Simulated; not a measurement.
# Y on Au(111): change of the work function, part 2 of 4

Aim: the work function of Au(111) at several coverages of Y (fcc site), and the dipole that each adsorbate carries.

Plane-wave DFT, PBE, built-in PAW.

So far, work function, upper face (eV): step 2 (the clean slab) 5.16.

### 3. The covered slab, k-mesh 4×4×1, coverage 0.111 ML

System of this step: YAu36 (Y/Au(111)). The cell holds 37 atoms: 36 Au and 1 Y. Its edges and angles: a = 8.655 Å, b = 8.655 Å, c = 28.208 Å, α = 90.0°, β = 90.0°, γ = 60.0°. Vacuum lies along c.

The clean slab as it ended is repeated in the plane and the adsorbate is set on one face; the cell's size fixes the coverage, and the k-mesh shrinks with it to keep the sampling density about even. Adsorbate and upper layers relax, since the dipole depends on the height.

input.yaml

```yaml
crystal:
  lattice:
    - [8.6549870016, 0.0, 0.0]
    - [4.3274935008, 7.4954386128, 0.0]
    - [0.0, 0.0, 28.2076375904]
  atoms:
    - { symbol: Au, position: [0.0, 0.0, 0.3190625224] }
    - { symbol: Au, position: [0.1111111111, 0.1111111111, 0.4025714334] }
    - { symbol: Au, position: [0.2222222222, 0.2222222222, 0.4889666729] }
    - { symbol: Au, position: [0.0, 0.0, 0.5775772401] }
    - { symbol: Au, position: [0.0, 0.3333333333, 0.3190625224] }
    - { symbol: Au, position: [0.1111111111, 0.4444444444, 0.4025714334] }
    - { symbol: Au, position: [0.2222222222, 0.5555555556, 0.4889666729] }
    - { symbol: Au, position: [0.0, 0.3333333333, 0.5775772401] }
    - { symbol: Au, position: [0.0, 0.6666666667, 0.3190625224] }
    - { symbol: Au, position: [0.1111111111, 0.7777777778, 0.4025714334] }
    - { symbol: Au, position: [0.2222222222, 0.8888888889, 0.4889666729] }
    - { symbol: Au, position: [0.0, 0.6666666667, 0.5775772401] }
    - { symbol: Au, position: [0.3333333333, 0.0, 0.3190625224] }
    - { symbol: Au, position: [0.4444444444, 0.1111111111, 0.4025714334] }
    - { symbol: Au, position: [0.5555555556, 0.2222222222, 0.4889666729] }
    - { symbol: Au, position: [0.3333333333, 0.0, 0.5775772401] }
    - { symbol: Au, position: [0.3333333333, 0.3333333333, 0.3190625224] }
    - { symbol: Au, position: [0.4444444444, 0.4444444444, 0.4025714334] }
    - { symbol: Au, position: [0.5555555556, 0.5555555556, 0.4889666729] }
    - { symbol: Au, position: [0.3333333333, 0.3333333333, 0.5775772401] }
    - { symbol: Au, position: [0.3333333333, 0.6666666667, 0.3190625224] }
    - { symbol: Au, position: [0.4444444444, 0.7777777778, 0.4025714334] }
    - { symbol: Au, position: [0.5555555556, 0.8888888889, 0.4889666729] }
    - { symbol: Au, position: [0.3333333333, 0.6666666667, 0.5775772401] }
    - { symbol: Au, position: [0.6666666667, 0.0, 0.3190625224] }
    - { symbol: Au, position: [0.7777777778, 0.1111111111, 0.4025714334] }
    - { symbol: Au, position: [0.8888888889, 0.2222222222, 0.4889666729] }
    - { symbol: Au, position: [0.6666666667, 0.0, 0.5775772401] }
    - { symbol: Au, position: [0.6666666667, 0.3333333333, 0.3190625224] }
    - { symbol: Au, position: [0.7777777778, 0.4444444444, 0.4025714334] }
    - { symbol: Au, position: [0.8888888889, 0.5555555556, 0.4889666729] }
    - { symbol: Au, position: [0.6666666667, 0.3333333333, 0.5775772401] }
    - { symbol: Au, position: [0.6666666667, 0.6666666667, 0.3190625224] }
    - { symbol: Au, position: [0.7777777778, 0.7777777778, 0.4025714334] }
    - { symbol: Au, position: [0.8888888889, 0.8888888889, 0.4889666729] }
    - { symbol: Au, position: [0.6666666667, 0.6666666667, 0.5775772401] }
    - { symbol: "Y", position: [0.1111111111, 0.1111111111, 0.6809374776] }
kpoints:
  mp_grid: { grid: [4, 4, 1] }
hamiltonian:
  xc: pbe
scf:
  occupations: { method: fermi_dirac, width: 0.1 }
  convergence: { dr2_threshold: 1.0e-08 }
efield:
  axis: 3
  dipole_correction: true
  ramp_position: 0.97
  ramp_width: 0.06
relax:
  f_tol: 0.02
  max_steps: 60
  constraints:
    - { sites: [0, 1, 4, 5, 8, 9, 12, 13, 16, 17, 20, 21, 24, 25, 28, 29, 32, 33] }
output:
  write_potential: true
  write_density: true
  volumetric_format: npy
```

The run is started by

```sh
> dft run input.yaml --threads 4 --pin off --max-ram 16384MiB --backend cpu --events-out ev --progress --plain --runs-dir out
```

Numbers of over 12 decimals in the logs are rounded to 6 here.

Log:

```text
[...]
Crystal: 37 atoms, lattice volume = 1829.912 Å³
Basis set: ecut = 420 eV, 35825 PW (Γ), exchange–correlation on 120×120×384 points (8 copies of the dense FFT grid, shifted against one another)
Bands: 417, of which v1, the nominal top of the filled ones, is band 348 counted from 1 (347 counted from 0)
Symmetry: 6 space group operations
[...]
k-points: 4 of 16 (time reversal used)
[...]
SCF iter   1: F=—  HF=-477217.755167 eV  |F-HF|=—  |Δ(HF+E_count)|=         —  Δρ=8.82e-3  dr2=2.22e1  ethr=1.77e-3  p=0.626 e·Å  D=6.19e-2 V/Å  ΔV_dip=-1.75 eV  dr2_dipole=4.78e0  V_vac-E_F(+/−)=2.98/4.73 eV  ⟨swp⟩=6.2  Hψ=6408  notcnv=0  defer=141
[...]
SCF iter  13: F=-477217.379473 eV  HF=-477217.379473 eV  |F-HF|=5.88e-9  |Δ(HF+E_count)|=   2.00e-8  Δρ=1.72e-7  dr2=1.93e-9  ethr=1.44e-12  p=0.692 e·Å  D=6.85e-2 V/Å  ΔV_dip=-1.93 eV  dr2_dipole=1.99e-10  V_vac-E_F(+/−)=3.22/5.16 eV  ⟨swp⟩=9.0  Hψ=10500  notcnv=0
SCF 1 converged in 13 iterations: F = -477217.379473 eV  dr2 = 1.93e-9
[...]
relax step   1: F+E_penalty+E_count = -477217.37947280 eV  Δ(F+E_penalty+E_count) = +0.000e0 eV  max|allowed force component| = 2.505e0 eV/Å  Δτ_max = 0.0000 Å  (13 SCF iters, accepted)
[...]
SCF iter  11: F=-477217.987456 eV  HF=-477217.987456 eV  |F-HF|=2.21e-9  |Δ(HF+E_count)|=   7.97e-9  Δρ=1.23e-7  dr2=6.17e-10  ethr=1.44e-12  p=0.743 e·Å  D=7.35e-2 V/Å  ΔV_dip=-2.07 eV  dr2_dipole=5.07e-13  V_vac-E_F(+/−)=3.09/5.17 eV  ⟨swp⟩=9.2  Hψ=10612  notcnv=0
SCF 2 converged in 11 iterations: F = -477217.987456 eV  dr2 = 6.17e-10
relax step   2: F+E_penalty+E_count = -477217.98745645 eV  Δ(F+E_penalty+E_count) = -6.080e-1 eV  max|allowed force component| = 2.597e0 eV/Å  Δτ_max = 0.1952 Å  (11 SCF iters, accepted)
SCF iter   1: F=—  HF=-477218.555829 eV  |F-HF|=—  |Δ(HF+E_count)|=         —  Δρ=2.00e-3  dr2=8.62e-2  ethr=1.00e-4  p=0.743 e·Å  D=7.35e-2 V/Å  ΔV_dip=-2.07 eV  dr2_dipole=1.46e-2  V_vac-E_F(+/−)=3.10/5.17 eV  ⟨swp⟩=6.0  Hψ=4396  notcnv=0  defer=166
[...]
SCF iter  11: F=-477218.540407 eV  HF=-477218.540407 eV  |F-HF|=3.49e-10  |Δ(HF+E_count)|=   2.43e-8  Δρ=1.44e-7  dr2=1.83e-9  ethr=1.44e-12  p=0.798 e·Å  D=7.89e-2 V/Å  ΔV_dip=-2.23 eV  dr2_dipole=3.85e-11  V_vac-E_F(+/−)=2.94/5.17 eV  ⟨swp⟩=8.5  Hψ=9851  notcnv=0
SCF 3 converged in 11 iterations: F = -477218.540407 eV  dr2 = 1.83e-9
relax step   3: F+E_penalty+E_count = -477218.54040740 eV  Δ(F+E_penalty+E_count) = -5.530e-1 eV  max|allowed force component| = 2.198e0 eV/Å  Δτ_max = 0.1949 Å  (11 SCF iters, accepted)
[...]
relax step   4: F+E_penalty+E_count = -477218.91389616 eV  Δ(F+E_penalty+E_count) = -3.735e-1 eV  max|allowed force component| = 9.600e-1 eV/Å  Δτ_max = 0.1950 Å  (10 SCF iters, accepted)
[...]
relax step   5: F+E_penalty+E_count = -477219.04139183 eV  Δ(F+E_penalty+E_count) = -1.275e-1 eV  max|allowed force component| = 1.294e-1 eV/Å  Δτ_max = 0.1947 Å  (10 SCF iters, accepted)
[...]
relax step   6: F+E_penalty+E_count = -477219.08209205 eV  Δ(F+E_penalty+E_count) = -4.070e-2 eV  max|allowed force component| = 1.286e-1 eV/Å  Δτ_max = 0.1268 Å  (10 SCF iters, accepted)
[...]
relax step   7: F+E_penalty+E_count = -477219.08486165 eV  Δ(F+E_penalty+E_count) = -2.770e-3 eV  max|allowed force component| = 2.732e-2 eV/Å  Δτ_max = 0.0162 Å  (9 SCF iters, accepted)
SCF iter   1: F=—  HF=-477219.084953 eV  |F-HF|=—  |Δ(HF+E_count)|=         —  Δρ=7.18e-5  dr2=1.03e-4  ethr=1.26e-7  p=0.843 e·Å  D=8.34e-2 V/Å  ΔV_dip=-2.35 eV  dr2_dipole=4.88e-6  V_vac-E_F(+/−)=2.81/5.17 eV  ⟨swp⟩=5.0  Hψ=5195  notcnv=0  defer=166
[...]
SCF iter   7: F=-477219.084932 eV  HF=-477219.084932 eV  |F-HF|=2.10e-9  |Δ(HF+E_count)|=   7.92e-9  Δρ=2.62e-7  dr2=4.19e-9  ethr=1.44e-12  p=0.843 e·Å  D=8.34e-2 V/Å  ΔV_dip=-2.35 eV  dr2_dipole=1.13e-9  V_vac-E_F(+/−)=2.82/5.17 eV  ⟨swp⟩=8.8  Hψ=9822  notcnv=0
SCF 8 converged in 7 iterations: F = -477219.084932 eV  dr2 = 4.19e-9
relax step   8: F+E_penalty+E_count = -477219.08493159 eV  Δ(F+E_penalty+E_count) = -6.994e-5 eV  max|allowed force component| = 7.387e-4 eV/Å  Δτ_max = 0.0024 Å  (7 SCF iters, accepted)
NSCF: frozen V_eff on 4 k-points
[...]
WARN: The output density's exchange-correlation potential varies sharply where the density is thin. Do not read a vacuum level from v_tot or v_xc, or from such a field of the output density. On a cell that repeats whose density bears no net charge and no dipole along the vacuum's axis use v_es (v_loc + v_h of the components); under efield.dipole_correction with no amplitude use v_es + v_field, which holds any externa [...]
SCF converged after 7 iterations
Free energy (F): -477219.084932 eV
[...]
Internal energy: -477218.456233 eV  (E = F + TS)
E sigma→0 (E₀):  -477218.770582 eV
Entropy (-TS):   -0.628698 eV (-16.992 meV/atom)
Fermi energy:    4.511677 eV
Dipole field:    D = 0.083371 V/Å  (p = 0.843111 e·Å, saw-weighted, corrected)
Work function:   Φ+ = 2.8156 eV   Φ− = 5.1673 eV
[...]
--- Forces (eV/Å), atoms counted from 1 ---
  atom   1  Au     0.01230625     0.00710502    -0.53922620
  atom   2  Au    -0.00000000    -0.00000000     0.44298306
  atom   3  Au     0.00000402     0.00000232    -0.00020949
  atom   4  Au     0.00012047     0.00006955    -0.00000690
  atom   5  Au     0.00000000    -0.01421003    -0.53922620
  atom   6  Au     0.05389562    -0.00518878     0.51989317
  atom   7  Au    -0.00015554     0.00008980     0.00046734
  atom   8  Au    -0.00000000    -0.00013911    -0.00000690
  atom   9  Au    -0.01982287     0.01144474    -0.49289984
  atom  10  Au     0.03144142    -0.04408059     0.51989317
  atom  11  Au    -0.00000000    -0.00000464    -0.00020949
  atom  12  Au    -0.00042074     0.00024291     0.00014321
  atom  13  Au    -0.01230625     0.00710502    -0.53922620
  atom  14  Au     0.02245420     0.04926936     0.51989317
  atom  15  Au     0.00000000    -0.00017960     0.00046734
  atom  16  Au    -0.00012047     0.00006955    -0.00000690
  atom  17  Au    -0.00477114    -0.00275462    -0.49246046
  atom  18  Au    -0.00000000     0.00000000     0.62403239
  atom  19  Au     0.00015554     0.00008980     0.00046734
  atom  20  Au    -0.00051920    -0.00029976     0.00010723
  atom  21  Au     0.00000000     0.00550924    -0.49246046
  atom  22  Au    -0.03144142    -0.04408059     0.51989317
  atom  23  Au     0.00011726    -0.00006770     0.00047928
  atom  24  Au    -0.00000000     0.00059952     0.00010723
  atom  25  Au     0.00000000    -0.02288948    -0.49289984
  atom  26  Au    -0.02245420     0.04926936     0.51989317
  atom  27  Au    -0.00000402     0.00000232    -0.00020949
  atom  28  Au    -0.00000000    -0.00048583     0.00014321
  atom  29  Au     0.00477114    -0.00275462    -0.49246046
  atom  30  Au    -0.05389562    -0.00518878     0.51989317
  atom  31  Au    -0.00000000     0.00013539     0.00047928
  atom  32  Au     0.00051920    -0.00029976     0.00010723
  atom  33  Au     0.01982287     0.01144474    -0.49289984
  atom  34  Au    -0.00000000    -0.00000000     0.38362171
  atom  35  Au    -0.00011726    -0.00006770     0.00047928
  atom  36  Au     0.00042074     0.00024291     0.00014321
  atom  37  Y     -0.00000000     0.00000000     0.00073871
  max |Σ_I F_I| component: 8.26e-5 eV/Å
--- Band table (eV) ---
  k-point 0: bands = [... 344 lower, 3.3649, 3.3649, 3.5384, 3.6037, 3.6037, 3.6314, 4.1900, 5.2051, ... 65 higher]
  k-point 1: bands = [... 344 lower, 3.3613, 3.4022, 3.5874, 4.3234, 4.3437, 4.5806, 4.7020, 4.8603, ... 65 higher]
  k-point 2: bands = [... 344 lower, 4.4967, 4.5199, 4.5349, 4.8029, 4.8492, 4.8936, 4.9087, 5.0473, ... 65 higher]
  k-point 3: bands = [... 344 lower, 4.4313, 4.4530, 4.5047, 4.5245, 4.5472, 4.8554, 4.9161, 5.0252, ... 65 higher]
--- Relaxed structure (8 steps of the walk, 8 accepted, 0 SCFs on fresh bases) ---
  F+E_penalty+E_count = -477219.08493159 eV   max|allowed force component| = 7.387e-4 eV/Å
  atoms:
    - { symbol: Au, position: [1.111111328069972e-11, 1.1111113280699722e-11, 0.3190625224] }
    - { symbol: Au, position: [0.111111, 0.111111, 0.402571] }
    - { symbol: Au, position: [0.222552, 0.222552, 0.489297] }
    - { symbol: Au, position: [-0.0071686, -0.0071686, 0.577141] }
    - { symbol: Au, position: [1.1111084274872951e-11, 0.333333, 0.3190625224] }
    - { symbol: Au, position: [0.111111, 0.444444, 0.402571] }
    - { symbol: Au, position: [0.223226, 0.555054, 0.490922] }
    - { symbol: Au, position: [-0.0071686, 0.347671, 0.577141] }
    - { symbol: Au, position: [-2.2222224060897133e-11, 0.666667, 0.3190625224] }
    - { symbol: Au, position: [0.111111, 0.777778, 0.402571] }
    - { symbol: Au, position: [0.222552, 0.888230, 0.489297] }
    - { symbol: Au, position: [0.000766469, 0.666283, 0.581220] }
    - { symbol: Au, position: [0.333333, 1.1111113280699722e-11, 0.3190625224] }
    - { symbol: Au, position: [0.444444, 0.111111, 0.402571] }
    - { symbol: Au, position: [0.555054, 0.223226, 0.490922] }
    - { symbol: Au, position: [0.347671, -0.0071686, 0.577141] }
    - { symbol: Au, position: [0.333333, 0.333333, 0.3190625224] }
    - { symbol: Au, position: [0.444444, 0.444444, 0.402571] }
    - { symbol: Au, position: [0.555054, 0.555054, 0.490922] }
    - { symbol: Au, position: [0.333353, 0.333353, 0.583624] }
    - { symbol: Au, position: [0.333333, 0.666667, 0.3190625224] }
    - { symbol: Au, position: [0.444444, 0.777778, 0.402571] }
    - { symbol: Au, position: [0.557069, 0.888132, 0.488599] }
    - { symbol: Au, position: [0.333353, 0.666627, 0.583624] }
    - { symbol: Au, position: [0.666667, -2.2222204306928902e-11, 0.3190625224] }
    - { symbol: Au, position: [0.777778, 0.111111, 0.402571] }
    - { symbol: Au, position: [0.888230, 0.222552, 0.489297] }
    - { symbol: Au, position: [0.666283, 0.000766469, 0.581220] }
    - { symbol: Au, position: [0.666667, 0.333333, 0.3190625224] }
    - { symbol: Au, position: [0.777778, 0.444444, 0.402571] }
    - { symbol: Au, position: [0.888132, 0.557069, 0.488599] }
    - { symbol: Au, position: [0.666627, 0.333353, 0.583624] }
    - { symbol: Au, position: [0.666667, 0.666667, 0.3190625224] }
    - { symbol: Au, position: [0.777778, 0.777778, 0.402571] }
    - { symbol: Au, position: [0.888132, 0.888132, 0.488599] }
    - { symbol: Au, position: [0.666283, 0.666283, 0.581220] }
    - { symbol: Y, position: [0.111111, 0.111111, 0.649711] }
```

Run time: 25 min. Hardware: 4 threads of Arm Neoverse V1, shared host; peak memory 12 GiB; 74 min of CPU time.

The steps of the relaxation:

```
step  energy less that of the first step (eV)  largest force component (eV/Å)
   1                                   0.0000                          2.5051
   2                                  -0.6080                          2.5969
   3                                  -1.1609                          2.1975
   4                                  -1.5344                          0.9600
   5                                  -1.6619                          0.1294
   6                                  -1.7026                          0.1286
   7                                  -1.7054                          0.0273
   8                                  -1.7055                          0.0007
```

The run keeps the 6 symmetry operations that it works with, so distortions that break them were not tested.

The atoms that moved most (Å):

```
atom      dx      dy      dz  length
 Y37   0.000   0.000  -0.881   0.881
Au32   0.000   0.000   0.171   0.171
Au24   0.000   0.000   0.171   0.171
Au20   0.000   0.000   0.171   0.171
 Au8   0.000   0.107  -0.012   0.108
Au16   0.093  -0.054  -0.012   0.108
 Au4  -0.093  -0.054  -0.012   0.108
Au28   0.000   0.006   0.103   0.103
```

The relaxed structure:

```cif
data_structure
_symmetry_space_group_name_H-M 'P 1'
_symmetry_Int_Tables_number 1
_cell_length_a 8.6550
_cell_length_b 8.6550
_cell_length_c 28.2076
_cell_angle_alpha 90.000
_cell_angle_beta 90.000
_cell_angle_gamma 60.000
_cell_volume 1829.91
loop_
_atom_site_label
_atom_site_type_symbol
_atom_site_fract_x
_atom_site_fract_y
_atom_site_fract_z
_atom_site_occupancy
Au1 Au 0.00000 0.00000 0.31906 1
Au2 Au 0.11111 0.11111 0.40257 1
Au3 Au 0.22255 0.22255 0.48930 1
Au4 Au 0.99283 0.99283 0.57714 1
Au5 Au 0.00000 0.33333 0.31906 1
Au6 Au 0.11111 0.44444 0.40257 1
Au7 Au 0.22323 0.55505 0.49092 1
Au8 Au 0.99283 0.34767 0.57714 1
Au9 Au 0.00000 0.66667 0.31906 1
Au10 Au 0.11111 0.77778 0.40257 1
Au11 Au 0.22255 0.88823 0.48930 1
Au12 Au 0.00077 0.66628 0.58122 1
Au13 Au 0.33333 0.00000 0.31906 1
Au14 Au 0.44444 0.11111 0.40257 1
Au15 Au 0.55505 0.22323 0.49092 1
Au16 Au 0.34767 0.99283 0.57714 1
Au17 Au 0.33333 0.33333 0.31906 1
Au18 Au 0.44444 0.44444 0.40257 1
Au19 Au 0.55505 0.55505 0.49092 1
Au20 Au 0.33335 0.33335 0.58362 1
Au21 Au 0.33333 0.66667 0.31906 1
Au22 Au 0.44444 0.77778 0.40257 1
Au23 Au 0.55707 0.88813 0.48860 1
Au24 Au 0.33335 0.66663 0.58362 1
Au25 Au 0.66667 0.00000 0.31906 1
Au26 Au 0.77778 0.11111 0.40257 1
Au27 Au 0.88823 0.22255 0.48930 1
Au28 Au 0.66628 0.00077 0.58122 1
Au29 Au 0.66667 0.33333 0.31906 1
Au30 Au 0.77778 0.44444 0.40257 1
Au31 Au 0.88813 0.55707 0.48860 1
Au32 Au 0.66663 0.33335 0.58362 1
Au33 Au 0.66667 0.66667 0.31906 1
Au34 Au 0.77778 0.77778 0.40257 1
Au35 Au 0.88813 0.88813 0.48860 1
Au36 Au 0.66628 0.66628 0.58122 1
Y37 Y 0.11111 0.11111 0.64971 1
```

This step gave:

```yaml
energy_at_zero_smearing: -477218.7706 eV
work_function_upper_face: 2.816 eV
work_function_lower_face: 5.167 eV
dipole_along_the_normal: 0.8431 e·Å
step_between_the_vacuum_levels: -2.352 eV
```

Running mean over 2.356 Å of the planar mean; the ramp of the sawtooth is left out. Electron's electrostatic potential energy less the Fermi level against z:

```
z (Å)  electron's electrostatic potential energy less the Fermi level (eV)
    4                                                                 5.17
    5                                                                 5.16
    6                                                                 5.11
    7                                                                 4.10
    8                                                                -3.38
    9                                                                -8.23
   10                                                                -8.60
   11                                                                -8.69
   12                                                                -8.14
   13                                                                -7.91
   14                                                                -8.34
   15                                                                -6.72
   16                                                                -8.06
   17                                                                -7.29
   18                                                               -0.526
   19                                                                 1.70
   20                                                                 2.46
   21                                                                 2.76
   22                                                                 2.81
   23                                                                 2.81
   24                                                                 2.82
   25                                                                 2.82
```

The relaxation took 8 steps and lowered the energy by 1.7 eV; the largest force on the free atoms ends at 7.4e-4 eV/Å.

The covered face has 2.82 eV, -2.35 eV against the clean one; the bare back face has moved by +0.08 eV, a measure of how thin the slab is.

[end of part 2 of 4]

[Logs are printed without paths, hosts, clocks, repeated set-up lines and the standing remarks that a program may print on its own settings, such as how far it seeks lower states.]

[Hosts, paths, dates, database ids (printed as entryN), source tags and the programs' standing remarks are cut or masked in the printed files.]

[Maps of the electrostatic potential energy from the program leave out the sawtooth potential of an applied field or a dipole correction, so their vacuum need not be flat; planar profiles and work functions include it.]
